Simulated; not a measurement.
Computed results, one entry a study.

```
! title: Gap series from Ir(100) / 4.0 Å vacuum / Ir(100)
! method: plane-wave DFT, PBE, PAW files; density and current solved under bias between two reservoirs (Landauer), atoms on ideal sites; PAW set soft_1 (and 2 further levels or steps)
! program: unnamed code
! settings of one run: cutoff 420 eV, 7×7×1 k-mesh, Fermi-Dirac occupations, smearing width 0.1 eV, left face Ir(100), right face Ir(100), gap 4 A, plane to plane, PAW set soft 1
! cost: 2 runs, 23 min in all on 4 threads of Arm Neoverse V2, shared host (the runs of this entry)
! notes: The program’s warnings: xc potential rough in thin density. Spin-orbit coupling is left out, which matters for Ir.
! I/V at 0.4 V, gap 4 Å: 0.4365 G0 per cell
! I/V at 0.4 V, gap 5.5 Å: 0.03564 G0 per cell
! decay constant β between the two widest gaps: 1.67 Å⁻¹
! apparent barrier ħ²β²/8m from the widest gaps: 2.66 eV
CELL_PARAMETERS angstrom
2.71487 0.00000 0.00000
0.00000 2.71487 0.00000
0.00000 0.00000 64.07280
ATOMIC_POSITIONS crystal
Ir 0.00000 0.00000 0.10925
Ir 0.50000 0.50000 0.13921
Ir 0.00000 0.00000 0.16917
Ir 0.50000 0.50000 0.19913
Ir 0.00000 0.00000 0.22910
Ir 0.50000 0.50000 0.25906
Ir 0.00000 0.00000 0.28902
Ir 0.50000 0.50000 0.31898
Ir 0.00000 0.00000 0.34894
Ir 0.50000 0.50000 0.37890
Ir 0.00000 0.00000 0.40886
Ir 0.50000 0.50000 0.43882
Ir 0.00000 0.00000 0.46879
Ir 0.00000 0.00000 0.53121
Ir 0.50000 0.50000 0.56118
Ir 0.00000 0.00000 0.59114
Ir 0.50000 0.50000 0.62110
Ir 0.00000 0.00000 0.65106
Ir 0.50000 0.50000 0.68102
Ir 0.00000 0.00000 0.71098
Ir 0.50000 0.50000 0.74094
Ir 0.00000 0.00000 0.77090
Ir 0.50000 0.50000 0.80087
Ir 0.00000 0.00000 0.83083
Ir 0.50000 0.50000 0.86079
Ir 0.00000 0.00000 0.89075
```

[Logs are printed without paths, hosts, clocks, repeated set-up lines and the standing remarks that a program may print on its own settings, such as how far it seeks lower states.]

[Hosts, paths, dates, database ids (printed as entryN), source tags and the programs' standing remarks are cut or masked in the printed files.]
